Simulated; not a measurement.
# SrTiO3/BaTiO3: band offsets and transmission through a thin layer, part 3 of 5

Aim: the band alignment of SrTiO3/BaTiO3 and what a thin layer of the second crystal passes. The lead is SrTiO3 perovskite(001) and the layer set into it BaTiO3 perovskite(001), on a common net of side 4.03 Å (+2.3 % and +0.0 % against typed lattice constants near PBE's). Layer spacings come from each crystal relaxed along the normal on that net, and the joins take the mean spacing. The first steps treat the bulk crystals alone.

PBE DFT, plane waves, PAW files (the session's first sound run).

So far. Step 5 (Band edges, strain 0.0228, crystal SrTiO3 …): The searched edges give 1.72 eV, as on the mesh. Step 6 (T(E) of the stack, stack SrTiO3 10 / BaTiO3 2, barrier …): At the listed wavevectors the lead's channels close after -0.03 eV and open again at +1.79 eV (grid energies). At +1.99 eV, 0.2 eV over the upper of these grid energies, the mean transmission is 0.97, and at -0.23 eV it is 0.98. In the worse lead the potential repeats within 2.5 meV, which the program lets pass.

## (7) T(E) of the stack, stack SrTiO3 10 / BaTiO3 4, barrier thickness 7.99 Å

Level of this step: PBE DFT, plane waves, PAW files; ballistic transmission by layer matching, the first crystal as both leads.

System of this step: SrTiO3 (10) / BaTiO3 (4). The cell holds 35 atoms: 21 O, 5 Sr, 7 Ti and 2 Ba. Cell: a = 4.030 Å, b = 4.030 Å, c = 27.435 Å, α = 90.0°, β = 90.0°, γ = 90.0°. Regions: 0: SrTiO3, 25 atoms (15 O, 5 Sr and 5 Ti); 1: BaTiO3, 10 atoms (6 O, 2 Ba and 2 Ti). The structure's axis is c.

A thicker layer on the same net, with the same lead.

Contents of input.yaml:

```yaml
crystal:
  lattice:
    - [4.03, 0.0, 0.0]
    - [0.0, 4.03, 0.0]
    - [0.0, 0.0, 27.4347127719]
  atoms:
    - { symbol: O, position: [0.5, 0.5, 0.0] }
    - { symbol: Sr, position: [0.0, 0.0, 0.0] }
    - { symbol: O, position: [0.5, 0.0, 0.0707527637] }
    - { symbol: O, position: [0.0, 0.5, 0.0707527637] }
    - { symbol: Ti, position: [0.5, 0.5, 0.0707527637] }
    - { symbol: O, position: [0.5, 0.5, 0.1415055274] }
    - { symbol: Sr, position: [0.0, 0.0, 0.1415055274] }
    - { symbol: O, position: [0.5, 0.0, 0.2122582911] }
    - { symbol: O, position: [0.0, 0.5, 0.2122582911] }
    - { symbol: Ti, position: [0.5, 0.5, 0.2122582911] }
    - { symbol: O, position: [0.5, 0.5, 0.2830110548] }
    - { symbol: Sr, position: [0.0, 0.0, 0.2830110548] }
    - { symbol: O, position: [0.5, 0.0, 0.3537638185] }
    - { symbol: O, position: [0.0, 0.5, 0.3537638185] }
    - { symbol: Ti, position: [0.5, 0.5, 0.3537638185] }
    - { symbol: O, position: [0.5, 0.5, 0.4245165822] }
    - { symbol: Sr, position: [0.0, 0.0, 0.4245165822] }
    - { symbol: O, position: [0.5, 0.0, 0.4952693459] }
    - { symbol: O, position: [0.0, 0.5, 0.4952693459] }
    - { symbol: Ti, position: [0.5, 0.5, 0.4952693459] }
    - { symbol: O, position: [0.5, 0.5, 0.5660221096] }
    - { symbol: Sr, position: [0.0, 0.0, 0.5660221096] }
    - { symbol: O, position: [0.5, 0.0, 0.6367748733] }
    - { symbol: O, position: [0.0, 0.5, 0.6367748733] }
    - { symbol: Ti, position: [0.5, 0.5, 0.6367748733] }
    - { symbol: O, position: [0.5, 0.5, 0.7087103005] }
    - { symbol: Ba, position: [0.0, 0.0, 0.7087103005] }
    - { symbol: O, position: [0.5, 0.0, 0.7818283913] }
    - { symbol: O, position: [0.0, 0.5, 0.7818283913] }
    - { symbol: Ti, position: [0.5, 0.5, 0.7818283913] }
    - { symbol: O, position: [0.5, 0.5, 0.854946482] }
    - { symbol: Ba, position: [0.0, 0.0, 0.854946482] }
    - { symbol: O, position: [0.5, 0.0, 0.9280645728] }
    - { symbol: O, position: [0.0, 0.5, 0.9280645728] }
    - { symbol: Ti, position: [0.5, 0.5, 0.9280645728] }
kpoints:
  mp_grid: { grid: [6, 6, 1] }
scf:
  occupations: { method: fixed }
  max_iter: 120
hamiltonian:
  xc: pbe
output:
  eigenvalues: true
  transmission:
    leads: [[10, 15]]
    kpoints: [[0.0, 0.0], [0.5, 0.5]]
    e_range: [-1.5, 3.7]
    de: 0.07
  write_potential: true
  write_density: true
  volumetric_format: npy
  elf: true
```

On the command line:

```sh
> dft run input.yaml --threads 8 --pin off --max-ram 20480MiB --backend cpu --events-out ev --progress --plain --runs-dir out
```

Numbers of over 12 decimals in the logs are rounded to 6 here.

What it wrote:

```text
[...]
Crystal: 35 atoms, lattice volume = 445.564 Å³
Basis set: ecut = 420 eV, 8723 PW (Γ)
Bands: 175, of which v1, the nominal top of the filled ones, is band 140 counted from 1 (139 counted from 0)
Symmetry: 8 space group operations
[...]
k-points: 10 of 36
[...]
SCF iter   1: F=—  HF=-59091.207287 eV  |F-HF|=—  |Δ(HF+E_count)|=         —  Δρ=1.82e-3  dr2=3.12e-2  ethr=1.77e-3  ⟨swp⟩=4.8  Hψ=6653  notcnv=0  defer=276
[...]
SCF iter   9: F=-59091.212630 eV  HF=-59091.212630 eV  |F-HF|=4.51e-10  |Δ(HF+E_count)|=   1.89e-8  Δρ=1.71e-6  dr2=1.85e-8  ethr=3.57e-11  ⟨swp⟩=13.9  Hψ=9405  notcnv=0
SCF 1 converged in 9 iterations: F = -59091.212630 eV  dr2 = 1.85e-8
[...]
transmission: 17 of 84 steps passed
transmission: 28 of 84 steps passed
[...]
transmission: 84 of 84 steps passed
SCF converged after 9 iterations
Free energy (F): -59091.212630 eV
[...]
Internal energy: -59091.212630 eV  (E = F + TS)
E sigma→0 (E₀):  -59091.212630 eV
Fermi energy:    9.444485 eV
[...]
--- Band table (eV; the first three rows and the last of 10) ---
  k-point 0: bands = [... 136 lower, 9.0343, 9.1800, 9.1929, 9.1929, 11.1986, 11.2416, 11.2437, 11.2531, ... 31 higher]
  k-point 1: bands = [... 136 lower, 8.8310, 8.8447, 9.0284, 9.0425, 11.2830, 11.6555, 11.6638, 11.7081, ... 31 higher]
  k-point 2: bands = [... 136 lower, 9.0009, 9.0090, 9.1540, 9.1582, 11.3451, 11.7333, 11.7663, 12.4497, ... 31 higher]
  k-point 9: bands = [... 136 lower, 9.4195, 9.4334, 9.4445, 9.4445, 12.8917, 12.8917, 12.9990, 12.9990, ... 31 higher]
--- Transmission ---
  basis      : 145 plane waves across, 42 finite elements along
  points     : 2, as listed
[...]
channels       : 0.000000e0 a spin
[...]
slowest decay  : 0.2443 /Å at (0.0000, 0.0000)
  junction   : crystal 0 to crystal 0, 11.37 to 34.93 Å
    transmission   : 0.000000e0 a spin
[...]
```

It took 32 s on 8 threads of Intel Xeon at 2.70GHz, shared host; peak memory 3 GiB; 3.6 min of CPU time.

This step gave:

```yaml
free_energy: -59091.2126 eV
fermi_energy: 9.444 eV
gap_on_the_k_mesh: 1.754 eV
potential_step_in_the_lower_lead: 2.2 meV
```

One spin. Transmission, mean over the listed wavevectors against energy, zero at the highest filled level on the SCF mesh:

| energy (eV) | transmission, mean over the listed wavevectors |
| --- | --- |
| -1.5000 | 1.99 |
| -1.2200 | 1.95 |
| -1.0100 | 0.749 |
| -0.7300 | 1.36 |
| -0.5200 | 2.44 |
| -0.2400 | 0.988 |
| -0.0300 | 0.794 |
| 0.2500 | 0 |
| 0.5300 | 0 |
| 0.7400 | 0 |
| 1.0200 | 0 |
| 1.2300 | 0 |
| 1.5100 | 0 |
| 1.7200 | 0 |
| 2.0000 | 0.934 |
| 2.2800 | 0.984 |
| 2.4900 | 0.995 |
| 2.7000 | 1.000 |
| 2.7700 | 0.998 |
| 2.9800 | 0.967 |
| 3.2600 | 0.775 |
| 3.4700 | 0.669 |

Valence density in the ca plane at fractional y = 0.000, with atoms of Sr and O and Ba within 0.2 Å of it. It is the smooth field of the valence electrons, not physical close to the nuclei.

Values in e/Å³, 6 rows by 16 columns, each cell a mean:
```
2.2 0.4 0.1 1.1 2.1 0.3 0.1 1.0 1.1 0.3 0.1 1.0 1.1 0.3 0.1 1.4
0.4 0.2 0.5 0.2 0.4 0.3 0.4 0.4 0.5 0.3 0.4 0.4 0.5 0.3 0.4 0.3
0.0 1.0 4.2 0.3 0.1 1.6 3.7 0.2 0.1 1.8 3.5 0.1 0.1 1.9 3.4 0.1
0.1 0.7 2.9 0.2 0.1 1.1 2.6 0.2 0.1 1.3 2.4 0.1 0.1 1.4 2.4 0.1
0.9 0.2 0.2 0.4 0.8 0.2 0.2 0.6 0.8 0.2 0.2 0.6 0.8 0.2 0.2 0.5
2.3 0.6 0.1 1.3 2.2 0.3 0.1 1.0 1.0 0.3 0.1 1.0 1.0 0.3 0.1 1.7
```
Columns run along c (16.0 Å, from fractional 0.42 to 1.00 of the cell), rows up along a (4.0 Å). Atoms in or near the plane, at fractional coordinates: Sr at (0.42, 0.00), O at (0.50, 0.50), Sr at (0.57, 0.00), O at (0.64, 0.50), Ba at (0.71, 0.00), O at (0.78, 0.50), Ba at (0.85, 0.00), O at (0.93, 0.50).

ELF in the ca plane at fractional y = 0.000, with atoms of Sr and O and Ba within 0.2 Å of it. It is the smooth field of the valence electrons, not physical close to the nuclei.

Ten even steps from '0' (0.01) to '9' (0.85), each cell a mean:
```
48930002895598200039846971000597379500017964
99610110499995011016999830110279997201103899
75115652147741256511576313664126762146631367
10169997201102799961010038998510101589983001
00489689510015986984000169779730003897796100
00488479610016974895000279659830003895697200
00279898400004898973000159989610001698995100
42137885113311488731243115886212420268851134
98302431279972024203899611331159995113311699
79820001798897100028978950000499799300005987
07940002992289200049713971000695069600018930
```
Columns run along c (16.0 Å, from fractional 0.00 to 0.58 of the cell), rows up along a (4.0 Å). Atoms in or near the plane, at fractional coordinates: Sr at (0.00, 0.00), O at (0.07, 0.50), Sr at (0.14, 0.00), O at (0.21, 0.50), Sr at (0.28, 0.00), O at (0.35, 0.50), Sr at (0.42, 0.00), O at (0.50, 0.50), Sr at (0.57, 0.00).

Electrostatic potential energy in the ca plane at fractional y = 0.000, with atoms of Sr and O and Ba within 0.2 Å of it. With pseudopotentials it is smooth inside the atoms' cores, unlike the true potential.

Ten even steps from '0' (-120 eV) to '9' (14 eV), each cell a mean:
```
03799999840048999997301589999962027999998510
57899999975579999998756899999986568999999865
89999999998899999999988999999999899999999988
99999899999999998999999999889999999998899999
99997679999999976799999998668999999986689999
99997568999999865799999998657999999975689999
99998789999999987899999999778999999987799999
99999999999999999999999999999999999999999999
78999999987789999999877899999998789999999877
15899999862268999998523799999974147999999631
01799999830038999997200589999961016999998400
```
Columns run along c (16.0 Å, from fractional 0.00 to 0.58 of the cell; values clipped at the 3rd and 97th percentile), rows up along a (4.0 Å). Atoms in or near the plane, at fractional coordinates: Sr at (0.00, 0.00), O at (0.07, 0.50), Sr at (0.14, 0.00), O at (0.21, 0.50), Sr at (0.28, 0.00), O at (0.35, 0.50), Sr at (0.42, 0.00), O at (0.50, 0.50), Sr at (0.57, 0.00).

At the listed wavevectors the lead's channels close after +0.04 eV and open again at +1.79 eV (grid energies). At +1.99 eV, 0.2 eV over the upper of these grid energies, the mean transmission is 0.93, and at -0.16 eV it is 0.96. In the worse lead the potential repeats within 2.2 meV, which the program lets pass.

## (8) Transmission through the layer, stack SrTiO3 10 / BaTiO3 6, barrier thickness 12 Å

System of this step: SrTiO3 (10) / BaTiO3 (6). The cell holds 40 atoms: 24 O, 5 Sr, 8 Ti and 3 Ba. Cell: a = 4.030 Å, b = 4.030 Å, c = 31.447 Å, α = 90.0°, β = 90.0°, γ = 90.0°. Regions: 0: SrTiO3, 25 atoms (15 O, 5 Sr and 5 Ti); 1: BaTiO3, 15 atoms (9 O, 3 Ba and 3 Ti). The structure's axis is c.

A thicker layer on the same net, with the same lead.

Contents of input.yaml:

```yaml
crystal:
  lattice:
    - [4.03, 0.0, 0.0]
    - [0.0, 4.03, 0.0]
    - [0.0, 0.0, 31.4466604086]
  atoms:
    - { symbol: O, position: [0.5, 0.5, 0.0] }
    - { symbol: Sr, position: [0.0, 0.0, 0.0] }
    - { symbol: O, position: [0.5, 0.0, 0.061726165] }
    - { symbol: O, position: [0.0, 0.5, 0.061726165] }
    - { symbol: Ti, position: [0.5, 0.5, 0.061726165] }
    - { symbol: O, position: [0.5, 0.5, 0.12345233] }
    - { symbol: Sr, position: [0.0, 0.0, 0.12345233] }
    - { symbol: O, position: [0.5, 0.0, 0.1851784951] }
    - { symbol: O, position: [0.0, 0.5, 0.1851784951] }
    - { symbol: Ti, position: [0.5, 0.5, 0.1851784951] }
    - { symbol: O, position: [0.5, 0.5, 0.2469046601] }
    - { symbol: Sr, position: [0.0, 0.0, 0.2469046601] }
    - { symbol: O, position: [0.5, 0.0, 0.3086308251] }
    - { symbol: O, position: [0.0, 0.5, 0.3086308251] }
    - { symbol: Ti, position: [0.5, 0.5, 0.3086308251] }
    - { symbol: O, position: [0.5, 0.5, 0.3703569901] }
    - { symbol: Sr, position: [0.0, 0.0, 0.3703569901] }
    - { symbol: O, position: [0.5, 0.0, 0.4320831552] }
    - { symbol: O, position: [0.0, 0.5, 0.4320831552] }
    - { symbol: Ti, position: [0.5, 0.5, 0.4320831552] }
    - { symbol: O, position: [0.5, 0.5, 0.4938093202] }
    - { symbol: Sr, position: [0.0, 0.0, 0.4938093202] }
    - { symbol: O, position: [0.5, 0.0, 0.5555354852] }
    - { symbol: O, position: [0.0, 0.5, 0.5555354852] }
    - { symbol: Ti, position: [0.5, 0.5, 0.5555354852] }
    - { symbol: O, position: [0.5, 0.5, 0.6182934302] }
    - { symbol: Ba, position: [0.0, 0.0, 0.6182934302] }
    - { symbol: O, position: [0.5, 0.0, 0.6820831552] }
    - { symbol: O, position: [0.0, 0.5, 0.6820831552] }
    - { symbol: Ti, position: [0.5, 0.5, 0.6820831552] }
    - { symbol: O, position: [0.5, 0.5, 0.7458728801] }
    - { symbol: Ba, position: [0.0, 0.0, 0.7458728801] }
    - { symbol: O, position: [0.5, 0.0, 0.8096626051] }
    - { symbol: O, position: [0.0, 0.5, 0.8096626051] }
    - { symbol: Ti, position: [0.5, 0.5, 0.8096626051] }
    - { symbol: O, position: [0.5, 0.5, 0.87345233] }
    - { symbol: Ba, position: [0.0, 0.0, 0.87345233] }
    - { symbol: O, position: [0.5, 0.0, 0.937242055] }
    - { symbol: O, position: [0.0, 0.5, 0.937242055] }
    - { symbol: Ti, position: [0.5, 0.5, 0.937242055] }
kpoints:
  mp_grid: { grid: [6, 6, 1] }
scf:
  occupations: { method: fixed }
  max_iter: 120
hamiltonian:
  xc: pbe
output:
  eigenvalues: true
  transmission:
    leads: [[10, 15]]
    kpoints: [[0.0, 0.0], [0.5, 0.5]]
    e_range: [-1.5, 3.7]
    de: 0.07
  write_potential: true
  write_density: true
  volumetric_format: npy
```

What it wrote:

```text
[...]
Crystal: 40 atoms, lattice volume = 510.722 Å³
Basis set: ecut = 420 eV, 10041 PW (Γ)
Bands: 200, of which v1, the nominal top of the filled ones, is band 160 counted from 1 (159 counted from 0)
Symmetry: 8 space group operations
[...]
k-points: 10 of 36
[...]
k-point 9: bands = [... 156 lower, 9.5032, 9.5192, 9.5640, 9.5640, 12.9712, 12.9712, 13.0628, 13.0628, ... 36 higher]
--- Transmission ---
  basis      : 145 plane waves across, 47 finite elements along
  points     : 2, as listed
[...]
channels       : 0.000000e0 a spin
[...]
slowest decay  : 0.2457 /Å at (0.0000, 0.0000)
  junction   : crystal 0 to crystal 0, 11.37 to 38.94 Å
    transmission   : 0.000000e0 a spin
[...]
[key lines of the parts left out:]
SCF converged after 9 iterations
Free energy (F): -69250.779515 eV
Fermi energy:    9.564004 eV
```

The job ended after 41 s (8 threads; peak memory 3.7 GiB; 4.7 min of CPU time).

One spin. Transmission, mean over the listed wavevectors against energy, zero at the highest filled level on the SCF mesh:

| energy (eV) | transmission, mean over the listed wavevectors |
| --- | --- |
| -1.50 | 2.00 |
| -1.29 | 1.99 |
| -1.15 | 1.44 |
| -0.94 | 0.682 |
| -0.80 | 1.47 |
| -0.66 | 2.43 |
| -0.59 | 2.31 |
| -0.45 | 2.15 |
| -0.24 | 0.992 |
| -0.10 | 1.07 |
| -0.03 | 0.386 |
| 0.11 | 0 |
| 0.32 | 0 |
| 0.46 | 0 |
| 0.67 | 0 |
| 0.81 | 0 |
| 1.02 | 0 |
| 1.16 | 0 |
| 1.37 | 0 |
| 1.51 | 0 |
| 1.72 | 0 |
| 1.86 | 0.757 |
| 2.07 | 0.989 |
| 2.21 | 1.000 |
| 2.28 | 0.999 |
| 2.42 | 0.990 |
| 2.63 | 0.971 |
| 2.77 | 0.968 |
| 2.98 | 0.995 |
| 3.12 | 0.978 |
| 3.33 | 0.533 |
| 3.47 | 0.991 |
| 3.54 | 1.09 |
| 3.68 | 0.912 |

At the listed wavevectors the lead's channels close after -0.03 eV and open again at +1.79 eV (grid energies). At +1.99 eV, 0.2 eV over the upper of these grid energies, the mean transmission is 0.96, and at -0.23 eV it is 0.98. In the worse lead the potential repeats within 1.9 meV, which the program lets pass.

## (9) T(E) of the stack, stack SrTiO3 10 / BaTiO3 8, barrier thickness 16.02 Å

System of this step: SrTiO3 (10) / BaTiO3 (8). The cell holds 45 atoms: 27 O, 5 Sr, 9 Ti and 4 Ba. Cell: a = 4.030 Å, b = 4.030 Å, c = 35.459 Å, α = 90.0°, β = 90.0°, γ = 90.0°. Regions: 0: SrTiO3, 25 atoms (15 O, 5 Sr and 5 Ti); 1: BaTiO3, 20 atoms (12 O, 4 Ba and 4 Ti). The structure's axis is c.

A thicker layer on the same net, with the same lead.

Contents of input.yaml:

```yaml
crystal:
  lattice:
    - [4.03, 0.0, 0.0]
    - [0.0, 4.03, 0.0]
    - [0.0, 0.0, 35.4586080453]
  atoms:
    - { symbol: O, position: [0.5, 0.5, 0.0] }
    - { symbol: Sr, position: [0.0, 0.0, 0.0] }
    - { symbol: O, position: [0.5, 0.0, 0.0547421869] }
    - { symbol: O, position: [0.0, 0.5, 0.0547421869] }
    - { symbol: Ti, position: [0.5, 0.5, 0.0547421869] }
    - { symbol: O, position: [0.5, 0.5, 0.1094843739] }
    - { symbol: Sr, position: [0.0, 0.0, 0.1094843739] }
    - { symbol: O, position: [0.5, 0.0, 0.1642265608] }
    - { symbol: O, position: [0.0, 0.5, 0.1642265608] }
    - { symbol: Ti, position: [0.5, 0.5, 0.1642265608] }
    - { symbol: O, position: [0.5, 0.5, 0.2189687477] }
    - { symbol: Sr, position: [0.0, 0.0, 0.2189687477] }
    - { symbol: O, position: [0.5, 0.0, 0.2737109346] }
    - { symbol: O, position: [0.0, 0.5, 0.2737109346] }
    - { symbol: Ti, position: [0.5, 0.5, 0.2737109346] }
    - { symbol: O, position: [0.5, 0.5, 0.3284531216] }
    - { symbol: Sr, position: [0.0, 0.0, 0.3284531216] }
    - { symbol: O, position: [0.5, 0.0, 0.3831953085] }
    - { symbol: O, position: [0.0, 0.5, 0.3831953085] }
    - { symbol: Ti, position: [0.5, 0.5, 0.3831953085] }
    - { symbol: O, position: [0.5, 0.5, 0.4379374954] }
    - { symbol: Sr, position: [0.0, 0.0, 0.4379374954] }
    - { symbol: O, position: [0.5, 0.0, 0.4926796824] }
    - { symbol: O, position: [0.0, 0.5, 0.4926796824] }
    - { symbol: Ti, position: [0.5, 0.5, 0.4926796824] }
    - { symbol: O, position: [0.5, 0.5, 0.548336909] }
    - { symbol: Ba, position: [0.0, 0.0, 0.548336909] }
    - { symbol: O, position: [0.5, 0.0, 0.6049091753] }
    - { symbol: O, position: [0.0, 0.5, 0.6049091753] }
    - { symbol: Ti, position: [0.5, 0.5, 0.6049091753] }
    - { symbol: O, position: [0.5, 0.5, 0.6614814417] }
    - { symbol: Ba, position: [0.0, 0.0, 0.6614814417] }
    - { symbol: O, position: [0.5, 0.0, 0.718053708] }
    - { symbol: O, position: [0.0, 0.5, 0.718053708] }
    - { symbol: Ti, position: [0.5, 0.5, 0.718053708] }
    - { symbol: O, position: [0.5, 0.5, 0.7746259743] }
    - { symbol: Ba, position: [0.0, 0.0, 0.7746259743] }
    - { symbol: O, position: [0.5, 0.0, 0.8311982407] }
    - { symbol: O, position: [0.0, 0.5, 0.8311982407] }
    - { symbol: Ti, position: [0.5, 0.5, 0.8311982407] }
    - { symbol: O, position: [0.5, 0.5, 0.887770507] }
    - { symbol: Ba, position: [0.0, 0.0, 0.887770507] }
    - { symbol: O, position: [0.5, 0.0, 0.9443427734] }
    - { symbol: O, position: [0.0, 0.5, 0.9443427734] }
    - { symbol: Ti, position: [0.5, 0.5, 0.9443427734] }
kpoints:
  mp_grid: { grid: [6, 6, 1] }
scf:
  occupations: { method: fixed }
  max_iter: 120
hamiltonian:
  xc: pbe
output:
  eigenvalues: true
  transmission:
    leads: [[10, 15]]
    kpoints: [[0.0, 0.0], [0.5, 0.5]]
    e_range: [-1.5, 3.7]
    de: 0.07
  write_potential: true
  write_density: true
  volumetric_format: npy
```

What it wrote:

```text
[...]
Crystal: 45 atoms, lattice volume = 575.880 Å³
Basis set: ecut = 420 eV, 11295 PW (Γ)
Bands: 225, of which v1, the nominal top of the filled ones, is band 180 counted from 1 (179 counted from 0)
Symmetry: 8 space group operations
[...]
k-points: 10 of 36
[...]
k-point 9: bands = [... 176 lower, 9.5698, 9.5848, 9.6112, 9.6112, 13.0329, 13.0329, 13.1095, 13.1095, ... 41 higher]
--- Transmission ---
  basis      : 145 plane waves across, 52 finite elements along
  points     : 2, as listed
[...]
channels       : 0.000000e0 a spin
[...]
slowest decay  : 0.2451 /Å at (0.0000, 0.0000)
  junction   : crystal 0 to crystal 0, 11.37 to 42.95 Å
    transmission   : 0.000000e0 a spin
[...]
[key lines of the parts left out:]
SCF converged after 9 iterations
Free energy (F): -79410.345249 eV
Fermi energy:    9.611161 eV
```

Elapsed: 52 s, on 8 threads; peak memory 4.5 GiB; 5.9 min of CPU time.

At the listed wavevectors the lead's channels close after +0.04 eV and open again at +1.79 eV (grid energies). At +1.99 eV, 0.2 eV over the upper of these grid energies, the mean transmission is 0.99, and at -0.16 eV it is 1.0. In the worse lead the potential repeats within 1.8 meV, which the program lets pass.

(Part 3 of 5 ends here.)

[Logs are printed without paths, hosts, clocks, repeated set-up lines and the standing remarks that a program may print on its own settings, such as how far it seeks lower states.]

[Hosts, paths, dates, database ids (printed as entryN), source tags and the programs' standing remarks are cut or masked in the printed files.]
